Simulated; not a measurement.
**Sensitivity of the G0W0 gap of C3N (honeycomb, ordered)**

Aim: change settings of a G0W0 run on C3N (honeycomb, ordered) and see what moves.

Main program and level: unnamed code; G0W0 on PBE, plane waves, PAW; PAW set soft_1.

In doubt: GW ran without a cut-off Coulomb interaction for the vacuum (step 5), so the values of those runs are not to be relied on.

**1. Set-up**

The cell holds 8 atoms: 2 N and 6 C. Cell: a = 4.859 Å, b = 4.859 Å, c = 23.200 Å, α = 90.0°, β = 90.0°, γ = 120.0°. Vacuum lies along c.

The structure was relaxed with PBE. The runs that relaxed it are not among those shown. The Coulomb interaction is cut off across the vacuum.

**2. The base run: 3×3×1 mesh, 151 empty bands, screening to 27 eV, PAW set soft_1 files**

Now the one-shot GW correction: screening in the RPA, then the self-energy of the levels asked for. This step takes PAW set soft_1 files.

input.yaml reads:

```yaml
crystal:
  lattice:
    - [4.8594418736, 0.0, 0.0]
    - [-2.4297209368, 4.2084001108, 0.0]
    - [0.0, 0.0, 23.2]
  atoms:
    - { symbol: "N", position: [0.3333333333, 0.6666666667, 0.5] }
    - { symbol: "N", position: [0.6666666667, 0.3333333333, 0.5] }
    - { symbol: C, position: [0.1666506101, 0.3333012201, 0.5] }
    - { symbol: C, position: [0.3333012201, 0.1666506101, 0.5] }
    - { symbol: C, position: [0.1666506101, 0.8333493899, 0.5] }
    - { symbol: C, position: [0.8333493899, 0.1666506101, 0.5] }
    - { symbol: C, position: [0.6666987799, 0.8333493899, 0.5] }
    - { symbol: C, position: [0.8333493899, 0.6666987799, 0.5] }
  periodic: [true, true, false]
kpoints:
  mp_grid: { grid: [3, 3, 1] }
hamiltonian:
  xc: pbe
  pseudopotentials: { kind: paw, paw: { folder: soft_1 } }
scf:
  occupations: { method: fixed }
gw:
  n_empty_bands: 151
  ecut_chi: 27.0
  qp_bands: [v2, c2]
  qp_kpoints: band_edges
  screening: { model: contour_deformation }
```

The run is started by

```sh
$ dft run input.yaml --threads 4 --pin off --max-ram 17510MiB --backend cpu --events-out ev --progress --plain --runs-dir out
```

Numbers of over 12 decimals in the logs are rounded to 6 here.

The log of the run:

```text
Engine: dft, aarch64-unknown-linux-gnu
Pseudopotentials: kind: paw
Pseudopotential: N, paw, valence charge 5, recommended cutoff 420 eV (normal), soft_1/N.paw
Pseudopotential: C, paw, valence charge 4, recommended cutoff 420 eV (normal), soft_1/C.paw
Functional definition: PBE
  parameter kappa = 0.804
  parameter beta = 0.066725
  exchange = pbe_x(kappa = kappa, mu = beta*pi^2/3)
  correlation = pbe_c(beta = beta)
Crystal: 8 atoms, lattice volume = 474.451 Å³
Basis set: ecut = 420 eV, 9251 PW (Γ)
Bands: 25, of which v1, the nominal top of the filled ones, is band 17 counted from 1 (16 counted from 0)
Symmetry: 24 space group operations
Space group: P6/mmm (ITA 191), of the structure as read, at distance tolerance 7.8e-5 Å
k-points: 3 of 9
Non-local potential: N, projectors of the file, l = 0: 2, l = 1: 2, l = 2: 1
Non-local potential: C, projectors of the file, l = 0: 2, l = 1: 2, l = 2: 1
PAW form: soft (Blöchl's): semilocal exchange-correlation on the pseudo side does not see the compensation charge
PAW one-centre angular grid: N, 110 points (default); XC on 64 Gauss nodes
PAW one-centre angular grid: C, 110 points (default); XC on 64 Gauss nodes
Initial density: superposition of atomic densities (neutral atoms: chi_scale 0, normalization atom)
Initial wavefunctions: pseudopotential atomic-orbital guess
Functional: x = pbe(κ = 0.804, μ = 0.219515), c = pbe(β = 0.066725)
SCF iter   1: F=—  HF=-2275.371966 eV  |F-HF|=—  |Δ(HF+E_count)|=         —  Δρ=4.82e-2  dr2=9.01e0  ethr=3.10e-3  ⟨swp⟩=6.3  Hψ=434  notcnv=0  defer=18
preconditioner: auto → Resta (q_TF=auto, 1.758 Å⁻¹)  ε∞=1.4  [insulator: Δε(μ)=0.983 eV  Ē_g=15.958 eV  n_scr=54 (ndim 8)  ℏωp=9.6 eV  f_vac=0.802  ε∞_Penn≈1.4  vacuum switching on, ρ_ref=1.8e-2 e/Å³]
SCF iter   2: F=—  HF=-2271.976740 eV  |F-HF|=—  |Δ(HF+E_count)|=    3.40e0  Δρ=1.84e-2  dr2=1.05e0  ethr=3.10e-3  ⟨swp⟩=4.0  Hψ=199  notcnv=0  defer=16
SCF iter   3: F=—  HF=-2271.686884 eV  |F-HF|=—  |Δ(HF+E_count)|=   2.90e-1  Δρ=4.20e-3  dr2=6.00e-2  ethr=3.09e-3  ⟨swp⟩=3.7  Hψ=175  notcnv=0  defer=16
SCF iter   4: F=—  HF=-2271.679123 eV  |F-HF|=—  |Δ(HF+E_count)|=   7.76e-3  Δρ=2.17e-3  dr2=1.61e-2  ethr=1.77e-4  ⟨swp⟩=3.0  Hψ=161  notcnv=0  defer=18
SCF iter   5: F=—  HF=-2271.676720 eV  |F-HF|=—  |Δ(HF+E_count)|=   2.40e-3  Δρ=7.92e-4  dr2=1.81e-3  ethr=4.74e-5  ⟨swp⟩=2.7  Hψ=126  notcnv=0  defer=18
SCF iter   6: F=—  HF=-2271.676537 eV  |F-HF|=—  |Δ(HF+E_count)|=   1.83e-4  Δρ=1.72e-4  dr2=9.34e-5  ethr=5.32e-6  ⟨swp⟩=2.3  Hψ=128  notcnv=0  defer=18
SCF iter   7: F=—  HF=-2271.676540 eV  |F-HF|=—  |Δ(HF+E_count)|=   2.43e-6  Δρ=1.83e-5  dr2=6.85e-7  ethr=2.75e-7  ⟨swp⟩=3.7  Hψ=177  notcnv=0  defer=17
SCF iter   8: F=-2271.676540 eV  HF=-2271.676540 eV  |F-HF|=3.84e-9  |Δ(HF+E_count)|=   3.86e-7  Δρ=4.08e-6  dr2=3.00e-8  ethr=2.94e-10  ⟨swp⟩=24.3  Hψ=767  notcnv=0
SCF 1 converged in 8 iterations: F = -2271.676540 eV  dr2 = 3.00e-8
[...]
NSCF: frozen V_eff on 3 k-points
G₀W₀ screening: q 1/3
[... further progress lines ...]
NSCF: frozen V_eff on 1 k-points
SCF converged after 8 iterations
Free energy (F): -2271.676540 eV
Harris-Foulkes:  -2271.676540 eV  (|F-HF|=3.84e-9)
Internal energy: -2271.676540 eV  (E = F + TS)
E sigma→0 (E₀):  -2271.676540 eV
Fermi energy:    -3.374698 eV
--- Per-component energies (eV) ---
  E_band       = -489.604127
  E_kinetic    = 797.167467
  E_local      = -27846.557924  (includes V_loc(G=0)·N_el)
  E_nonlocal   = 207.941296
  E_hartree    = 13467.889928
  E_xc         = -398.459577
  E_vxc        = -494.839894  (∫ρ·V_xc dr)
  E_paw        = -858.087807  (= ΣΔE_a)
  E_vpaw       = -89.100876  (= ΣTr[D̂ρ^β])
  E_aug_tail   = 0.001957  (compensation charges beyond the density's cutoff)
  E_ewald      = 12358.428120
  E_smearing   = -0.000000  (= −TS)
  E_closure    = -0.000000  (closes the sum)
  Σ components = -2271.676540   (vs F -2271.676540, Δ=0.00e0)
--- Band table (eV) ---
  k-point 0: bands = [... 13 lower, -8.8034, -6.9424, -6.9424, -4.5434, -2.7646, -2.7646, -1.2990 (-1.2990°), -0.2761 (-0.2800°), ... 4 higher]
  k-point 1: bands = [... 13 lower, -9.9796, -8.2731, -7.2432, -3.3747, -1.9047, -0.2444 (-0.2445°), -0.1449 (-0.1449°), 0.6804 (0.6671°), ... 4 higher]
  k-point 2: bands = [... 13 lower, -10.8720, -9.9970, -5.1925, -5.1925, 0.8006, 0.8006, 1.6354 (1.6352°), 1.6372 (1.6370°), ... 4 higher]
  ° read free of the cell's end (the report's vacuum.weakly_bound_levels)
--- G₀W₀: contour deformation, 7 samples at zero and on the imaginary axis and 1 off it, 9 q-points, 151 empty bands' worth ---
  eigenvalues of the whole cell's RPA ε∞ on this k-mesh (on a slab, of 1 + 4πα/V) = 1.0842, 8.0219, 8.0219; static W/v taken at q = 0 is 0.395779
  bands read: the sum over 168 bands ends inside a degenerate multiplet in 1 slot, whose members it reads at an even weight; the widest, k=2: bands 168 to 169 (counted from 1) at 1/2 each
  gw.qp_kpoints: band_edges: 3 of 3 stored k-points solved, in 1 pass; an edge of the gap read off the rows below is read off those points alone
  `?` marks the rows in doubt; gw_qp.tsv's column doubts and the gw_qp event give each row's grounds
    ik  band        ε_KS         Σx   Σc(E_QP)       V_xc       Z   E_QP_lin       E_QP  E_QP is
     0    16     -6.9424   -17.4146     3.1458   -14.6218  0.6786    -6.5743    -6.5894  root
     0    17     -4.5434   -19.3797     3.2424   -16.3363  0.6138    -4.3433    -4.3445  root
     0    18     -2.7646    -9.6554    -3.1958   -13.9133  0.6761    -1.5998    -1.7024  root ?
     0    19     -2.7646    -9.6554    -3.1958   -13.9133  0.6761    -1.5998    -1.7024  root ?
     1    16     -7.2432   -17.3268     3.2322   -14.3506  0.6364    -6.9929    -6.9872  root
     1    17     -3.3747   -18.2154     2.2237   -16.5030  0.6593    -2.8796    -2.8635  root
     1    18     -1.9047   -10.1033    -3.5026   -14.8075  0.6651    -0.5692    -0.7031  root ?
     1    19     -0.2444    -1.8086    -2.5566    -4.4826  0.7431    -0.1261    -0.1269  root
     2    16     -5.1925   -17.7312     2.5741   -15.5991  0.6470    -4.7629    -4.7505  root
     2    17     -5.1925   -17.7312     2.5741   -15.5991  0.6470    -4.7629    -4.7505  root
     2    18      0.8006   -10.9980    -4.1613   -16.4022  0.6226     2.2072     2.0435  root ?
     2    19      0.8006   -10.9980    -4.1613   -16.4022  0.6226     2.2072     2.0435  root ?
```

The job ended after 10 s (4 threads of Arm Neoverse V1, shared host; peak memory 0.91 GiB; 37 s of CPU time).

The column dr2 measures how far the density is from self-consistency, as an energy; F and HF (Harris–Foulkes) agree once it is small.

Numbers from this step:

* bands summed: 168
* plane waves in the screening matrix: 151
* q-points in the mesh: 9
* G0W0 gap on the mesh: 1.161 eV
* k of the valence top: 0, 0.3333, 0
* k of the conduction bottom: 0, 0, 0
* starting gap on the mesh: 0.6101 eV
* Z at the valence top: 0.6593
* Z at the conduction bottom: 0.6761
* least direct G0W0 gap on the computed points: 2.160 eV

The gap on the mesh goes from 0.61 eV to 1.16 eV, a correction of +0.55 eV. The program marks an edge row as in doubt. Between the two edge states, bare exchange in place of the xc potential would open the gap by 5.97 eV, and correlation takes back 5.42 eV.

**3. Variant: frequency model**

Changes to input.yaml since step 2:

```diff
@@ -27,2 +27,2 @@
   qp_kpoints: band_edges
-  screening: { model: contour_deformation }
+  screening: { model: godby_needs }
```

The log of the run:

```text
[...]
Crystal: 8 atoms, lattice volume = 474.451 Å³
Basis set: ecut = 420 eV, 9251 PW (Γ)
Bands: 25, of which v1, the nominal top of the filled ones, is band 17 counted from 1 (16 counted from 0)
[... 1 set-up line as in the run before ...]
[...]
k-points: 3 of 9
[...]
SCF iter   1: F=—  HF=-2275.371966 eV  |F-HF|=—  |Δ(HF+E_count)|=         —  Δρ=4.82e-2  dr2=9.01e0  ethr=3.10e-3  ⟨swp⟩=6.3  Hψ=434  notcnv=0  defer=18
[...]
SCF iter   8: F=-2271.676540 eV  HF=-2271.676540 eV  |F-HF|=3.84e-9  |Δ(HF+E_count)|=   3.86e-7  Δρ=4.08e-6  dr2=3.00e-8  ethr=2.94e-10  ⟨swp⟩=24.3  Hψ=767  notcnv=0
SCF 1 converged in 8 iterations: F = -2271.676540 eV  dr2 = 3.00e-8
[...]
NSCF: frozen V_eff on 3 k-points
G₀W₀ screening: q 1/3
[... further progress lines ...]
[...]
SCF converged after 8 iterations
Free energy (F): -2271.676540 eV
[...]
GN-PPA: 68332/214249 pairs with Re ω̃² < 0 across q-mesh
[...]
0    16     -6.9424   -17.4146     3.1319   -14.6218  0.7317    -6.6175    -6.6033  root
     0    17     -4.5434   -19.3797     3.3473   -16.3363  0.7791    -4.2450    -4.2395  root
     0    18     -2.7646    -9.6554    -2.9549   -13.9133  0.7847    -1.4416    -1.4616  root
     0    19     -2.7646    -9.6554    -2.9549   -13.9133  0.7847    -1.4416    -1.4616  root
     1    16     -7.2432   -17.3268     3.2621   -14.3506  0.7674    -6.9581    -6.9573  root
     1    17     -3.3747   -18.2154     2.3077   -16.5030  0.7770    -2.7825    -2.7795  root
     1    18     -1.9047   -10.1033    -3.1835   -14.8075  0.7802    -0.3522    -0.3842  root
     1    19     -0.2444    -1.8086    -2.5997    -4.4826  0.8555    -0.1700    -0.1701  root
     2    16     -5.1925   -17.7312     2.6337   -15.5991  0.7691    -4.6953    -4.6909  root
     2    17     -5.1925   -17.7312     2.6337   -15.5991  0.7691    -4.6953    -4.6909  root
     2    18      0.8006   -10.9980    -3.6857   -16.4022  0.7360     2.4920     2.5191  root
     2    19      0.8006   -10.9980    -3.6857   -16.4022  0.7360     2.4920     2.5191  root
[key lines of the parts left out:]
Fermi energy:    -3.374698 eV
```

The job ended after 10 s (4 threads; peak memory 0.9 GiB; 37 s of CPU time).

The G0W0 gap on the mesh is 1.318 eV.

Against the base:

| setting | base | variant |
| --- | --- | --- |
| frequency model | contour deformation | plasmon pole |

| quantity | variant | base |
| --- | --- | --- |
| starting gap on the mesh | 0.610 | 0.610 |
| G0W0 gap on the mesh | 1.318 | 1.161 |
| least direct G0W0 gap on the computed points | 2.395 | 2.160 |
| Z at the valence top | 0.777 | 0.659 |
| Z at the conduction bottom | 0.785 | 0.676 |

**4. Variant: taller cell**

The cell differs from the one that the last finished run ended in (c 23.200 → 35.200 Å).

Changes to input.yaml since step 3:

```diff
@@ -4,3 +4,3 @@
     - [-2.4297209368, 4.2084001108, 0.0]
-    - [0.0, 0.0, 23.2]
+    - [0.0, 0.0, 35.2]
   atoms:
@@ -23,3 +23,3 @@
 gw:
-  n_empty_bands: 151
+  n_empty_bands: 229
   ecut_chi: 27.0
@@ -27,2 +27,2 @@
   qp_kpoints: band_edges
-  screening: { model: godby_needs }
+  screening: { model: contour_deformation }
```

The log of the run:

```text
[...]
Crystal: 8 atoms, lattice volume = 719.857 Å³
Basis set: ecut = 420 eV, 14055 PW (Γ)
Bands: 25, of which v1, the nominal top of the filled ones, is band 17 counted from 1 (16 counted from 0)
[... 1 set-up line as in the run before ...]
[...]
k-points: 3 of 9
[...]
SCF iter   1: F=—  HF=-2275.369906 eV  |F-HF|=—  |Δ(HF+E_count)|=         —  Δρ=3.91e-2  dr2=8.98e0  ethr=3.10e-3  ⟨swp⟩=6.0  Hψ=428  notcnv=0  defer=18
[...]
SCF iter   9: F=-2271.676420 eV  HF=-2271.676420 eV  |F-HF|=1.81e-9  |Δ(HF+E_count)|=   3.35e-8  Δρ=7.28e-7  dr2=2.73e-9  ethr=2.94e-10  ⟨swp⟩=27.0  Hψ=711  notcnv=0
SCF 1 converged in 9 iterations: F = -2271.676420 eV  dr2 = 2.73e-9
[...]
G₀W₀ screening: q 1/3
[... further progress lines ...]
[...]
SCF converged after 9 iterations
Free energy (F): -2271.676420 eV
[...]
Internal energy: -2271.676420 eV  (E = F + TS)
[...]
0    16     -6.9425   -17.4146     3.1425   -14.6219  0.6788    -6.5779    -6.5928  root
     0    17     -4.5436   -19.3798     3.2368   -16.3364  0.6135    -4.3491    -4.3502  root
     0    18     -2.7647    -9.6554    -3.1999   -13.9133  0.6762    -1.6050    -1.7066  root ?
     0    19     -2.7647    -9.6554    -3.1999   -13.9133  0.6762    -1.6050    -1.7066  root ?
     1    16     -7.2433   -17.3268     3.2292   -14.3506  0.6366    -6.9958    -6.9902  root
     1    17     -3.3749   -18.2155     2.2197   -16.5030  0.6594    -2.8836    -2.8677  root
     1    18     -1.9048   -10.1033    -3.5054   -14.8075  0.6654    -0.5724    -0.7060  root ?
     1    19     -0.2440    -1.8086    -2.5631    -4.4815  0.7431    -0.1335    -0.1342  root
     2    16     -5.1926   -17.7312     2.5709   -15.5991  0.6472    -4.7660    -4.7538  root
     2    17     -5.1926   -17.7312     2.5709   -15.5991  0.6472    -4.7660    -4.7538  root
     2    18      0.8005   -10.9982    -4.1633   -16.4025  0.6229     2.2045     2.0414  root ?
     2    19      0.8005   -10.9982    -4.1633   -16.4025  0.6229     2.2045     2.0414  root ?
[key lines of the parts left out:]
Fermi energy:    -3.374858 eV
```

Elapsed: 26 s, on 4 threads; peak memory 1.6 GiB.

The G0W0 gap on the mesh is 1.161 eV.

Against the base:

| setting | base | variant |
| --- | --- | --- |
| empty bands | 151 | 229 |
| cell height (Å) | 23.2 | 35.2 |

| quantity | variant | base |
| --- | --- | --- |
| starting gap on the mesh | 0.610 | 0.610 |
| G0W0 gap on the mesh | 1.161 | 1.161 |
| least direct G0W0 gap on the computed points | 2.162 | 2.160 |
| Z at the valence top | 0.659 | 0.659 |
| Z at the conduction bottom | 0.676 | 0.676 |

**5. Variant: repeated sheets, Coulomb interaction not cut**

The cell differs from the one that the last finished run ended in (c 35.200 → 8.000 Å).

Changes to input.yaml since step 4:

```diff
@@ -4,3 +4,3 @@
     - [-2.4297209368, 4.2084001108, 0.0]
-    - [0.0, 0.0, 35.2]
+    - [0.0, 0.0, 8.0]
   atoms:
@@ -14,3 +14,3 @@
     - { symbol: C, position: [0.8333493899, 0.6666987799, 0.5] }
-  periodic: [true, true, false]
+  periodic: [true, true, true]
 kpoints:
@@ -23,3 +23,3 @@
 gw:
-  n_empty_bands: 229
+  n_empty_bands: 52
   ecut_chi: 27.0
```

The log of the run:

```text
[...]
Crystal: 8 atoms, lattice volume = 163.604 Å³
Basis set: ecut = 420 eV, 3201 PW (Γ)
Bands: 25, of which v1, the nominal top of the filled ones, is band 17 counted from 1 (16 counted from 0)
[... 1 set-up line as in the run before ...]
[...]
k-points: 3 of 9
[...]
SCF iter   1: F=—  HF=-2275.370491 eV  |F-HF|=—  |Δ(HF+E_count)|=         —  Δρ=8.21e-2  dr2=9.00e0  ethr=3.10e-3  ⟨swp⟩=5.7  Hψ=354  notcnv=0  defer=18
[...]
SCF iter   7: F=-2271.673679 eV  HF=-2271.673679 eV  |F-HF|=5.28e-9  |Δ(HF+E_count)|=   8.03e-6  Δρ=9.90e-6  dr2=5.54e-8  ethr=2.94e-10  ⟨swp⟩=11.3  Hψ=456  notcnv=0
SCF 1 converged in 7 iterations: F = -2271.673679 eV  dr2 = 5.54e-8
[...]
G₀W₀ screening: q 1/3
[... further progress lines ...]
[...]
SCF converged after 7 iterations
Free energy (F): -2271.673679 eV
[...]
Internal energy: -2271.673679 eV  (E = F + TS)
[...]
0    16     -1.9832   -17.4324     3.2527   -14.6224  0.6893    -1.5402    -1.5405  root
     0    17      0.4161   -19.4161     3.3648   -16.3447  0.6321     0.7128     0.7097  root
     0    18      2.1948    -9.7059    -3.0702   -13.9157  0.6980     3.4276     3.3343  root
     0    19      2.1948    -9.7059    -3.0702   -13.9157  0.6980     3.4276     3.3343  root
     1    16     -2.2839   -17.3652     3.3810   -14.3514  0.6574    -1.9253    -1.9168  root
     1    17      1.5849   -18.1980     2.3252   -16.5104  0.6797     2.2027     2.2226  root
     1    18      3.0546   -10.1515    -3.3674   -14.8086  0.6841     4.4604     4.3443  root ?
     1    19      4.4521    -1.4336    -2.5950    -3.9779  0.7585     4.4016     4.4014  root
     2    16     -0.2335   -17.7304     2.6934   -15.5999  0.6670     0.3129     0.3294  root
     2    17     -0.2335   -17.7304     2.6934   -15.5999  0.6670     0.3129     0.3294  root
     2    18      5.7676   -11.1163    -4.0625   -16.5372  0.6467     7.2785     7.1260  root ?
     2    19      5.7676   -11.1163    -4.0625   -16.5372  0.6467     7.2785     7.1260  root ?
[key lines of the parts left out:]
Fermi energy:    1.584923 eV
```

The job ended after 2 s (4 threads; peak memory 0.35 GiB).

Against the base:

| setting | base | variant |
| --- | --- | --- |
| empty bands | 151 | 52 |
| cell height (Å) | 23.2 | 8.0 |
| Coulomb cut-off | across the vacuum | none |

| quantity | variant | base |
| --- | --- | --- |
| starting gap on the mesh | 0.610 | 0.610 |
| G0W0 gap on the mesh | 1.112 | 1.161 |
| least direct G0W0 gap on the computed points | 2.122 | 2.160 |
| Z at the valence top | 0.680 | 0.659 |
| Z at the conduction bottom | 0.698 | 0.676 |

**6. Outcome**

```
base                                         : 1.16 eV, 10 s
frequency model                              : 1.32 eV, 10 s
taller cell                                  : 1.16 eV, 26 s
repeated sheets, Coulomb interaction not cut : 1.11 eV, 2 s
```

Frequency model: the gap moves by +0.16 eV. Taller cell: the gap moves by +0.00 eV and the time by a factor of 2.5. The variant differs from the base in empty bands and cell height together, so the change can't be laid to one of them. Repeated sheets, Coulomb interaction not cut: the gap moves by −0.05 eV and the time by a factor of 0.20; such settings are too crude to quote. The variant differs from the base in empty bands, cell height and Coulomb cut-off together, so the change can't be laid to one of them. All runs here use a coarse mesh and modest cutoffs; they test settings and are not final values. Mesh or cutoff lie under what a gap needs, so these runs test behaviour and cost; their gaps are not to be quoted. The mesh in the plane is coarse for a sheet; gap and any exciton binding can still move on denser ones. The program marks a band-edge row as in doubt, so the gap is less sure than its digits.

[Paths, hosts, dates, memory and timing lines, banners, echoed tables and standing remarks are left out of the program output.]

[Logs are printed without paths, hosts, clocks, repeated set-up lines and the standing remarks that a program may print on its own settings, such as how far it seeks lower states.]

[Runs of the session that timed out or met a known fault of the program may be left out.]

[Cells called generated may have been cut or substituted from an entry of the Crystallography Open Database or the Materials Project.]

[Hosts, paths, dates, database ids (printed as entryN), source tags and the programs' standing remarks are cut or masked in the printed files.]
